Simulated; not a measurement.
## GePt (model cell, started as CsCl type), mode at q = (0, -0.5, -0.5) of 44.7i cm⁻¹, pattern of space group no. 51: energy from the parent against largest atomic shift, fitted and tested on a withheld row

System: GePt (model cell, started as CsCl type), mode at q = (0, -0.5, -0.5) of 44.7i cm⁻¹, pattern of space group no. 51, 2 Pt and 2 Ge in the cell. Cell as run: a = 3.157, b = 4.465, c = 4.465 Å, angles 90.0, 90.0, 90.0°, 4 atoms. From the study “What GePt (model cell, started as CsCl type) distorts into”.

Method: DFT r2SCAN, scalar-relativistic, plane waves, PAW. Settings shared by all rows: cutoff 500 eV, Methfessel-Paxton occupations, smearing width 0.2 eV. Each path keeps the symmetry of its pattern, so a lower phase may lie along a pattern not tried. The q mesh stands for a supercell only 6.3 Å across, so branches between the solved wavevectors are rough. Spin-orbit coupling is left out, which can matter for the heavy elements here. The starting cell was built on a prototype and not taken from a measurement, so the phase need not exist.

The table, with one value held back:

| largest atomic shift (Å) | energy from the parent (meV/atom) |
| --- | --- |
| 0 | 0.00 |
| 0.04 | -0.47 |
| 0.08 | -1.90 |
| 0.14 | -4.43 |
| 0.22 | ? |
| 0.32 | 25.95 |

**Question.** Choose a law, fit it, and give the withheld energy from the parent (largest atomic shift = 0.22 Å).

**Law.** Measured from the parent, where it is zero, the energy is expanded in even powers of the amplitude, as for a mode whose two signs are alike. In symbols, E = c2 u² + c4 u⁴ + c6 u⁶, with energy from the parent in meV/atom.

**Fit.** Least squares on 4 rows gives c2 = -327.054, c4 = 5028.44 and c6 = 6252.28.

| largest atomic shift (Å) | computed | fit | computed − fit |
| --- | --- | --- | --- |
| 0.04 | -0.47 | -0.510 | 0.040 |
| 0.08 | -1.90 | -1.886 | -0.014 |
| 0.14 | -4.43 | -4.431 | 0.001 |
| 0.32 | 25.95 | 25.950 | 0.000 |

The quadratic term is negative, so the parent is unstable along this mode; the fit's minimum lies at u = 0.175 Å, 5.12 meV/atom down.

**Prediction.** At largest atomic shift = 0.22 Å the law predicts -3.341 meV/atom. The computed value is -1.30 meV/atom, 2.041 above the prediction. The row lies between fitted rows, so this is an interpolation.

So the prediction fails: the law follows the fitted rows but not this one.

Wall times in the study that this comes from, which may hold more runs than are used here (r2SCAN, GePt, cutoff 500 eV), all on 4 threads of Arm Neoverse N1, shared host:

| run | atoms | k-mesh | q-mesh | runs | wall time |
| --- | --- | --- | --- | --- | --- |
| SCF | 2 | 6×6×6 | – | 1 | 2 s |
| cell relaxation | 2 | 14×14×14 | – | 1 | 17 s |
| cell relaxation | 2 | 16×16×16 | – | 1 | 20 s |
| DFPT phonons | 2 | 16×16×16 | – | 1 | 1.9 min |
| DFPT phonons | 2 | 16×16×16 | 2×2×2 | 1 | 12 min |
| SCF | 4 | 14×10×10 | – | 7 | 21 s to 2.6 min each |

[Hosts, paths, dates, database ids (printed as entryN), source tags and the programs' standing remarks are cut or masked in the printed files.]
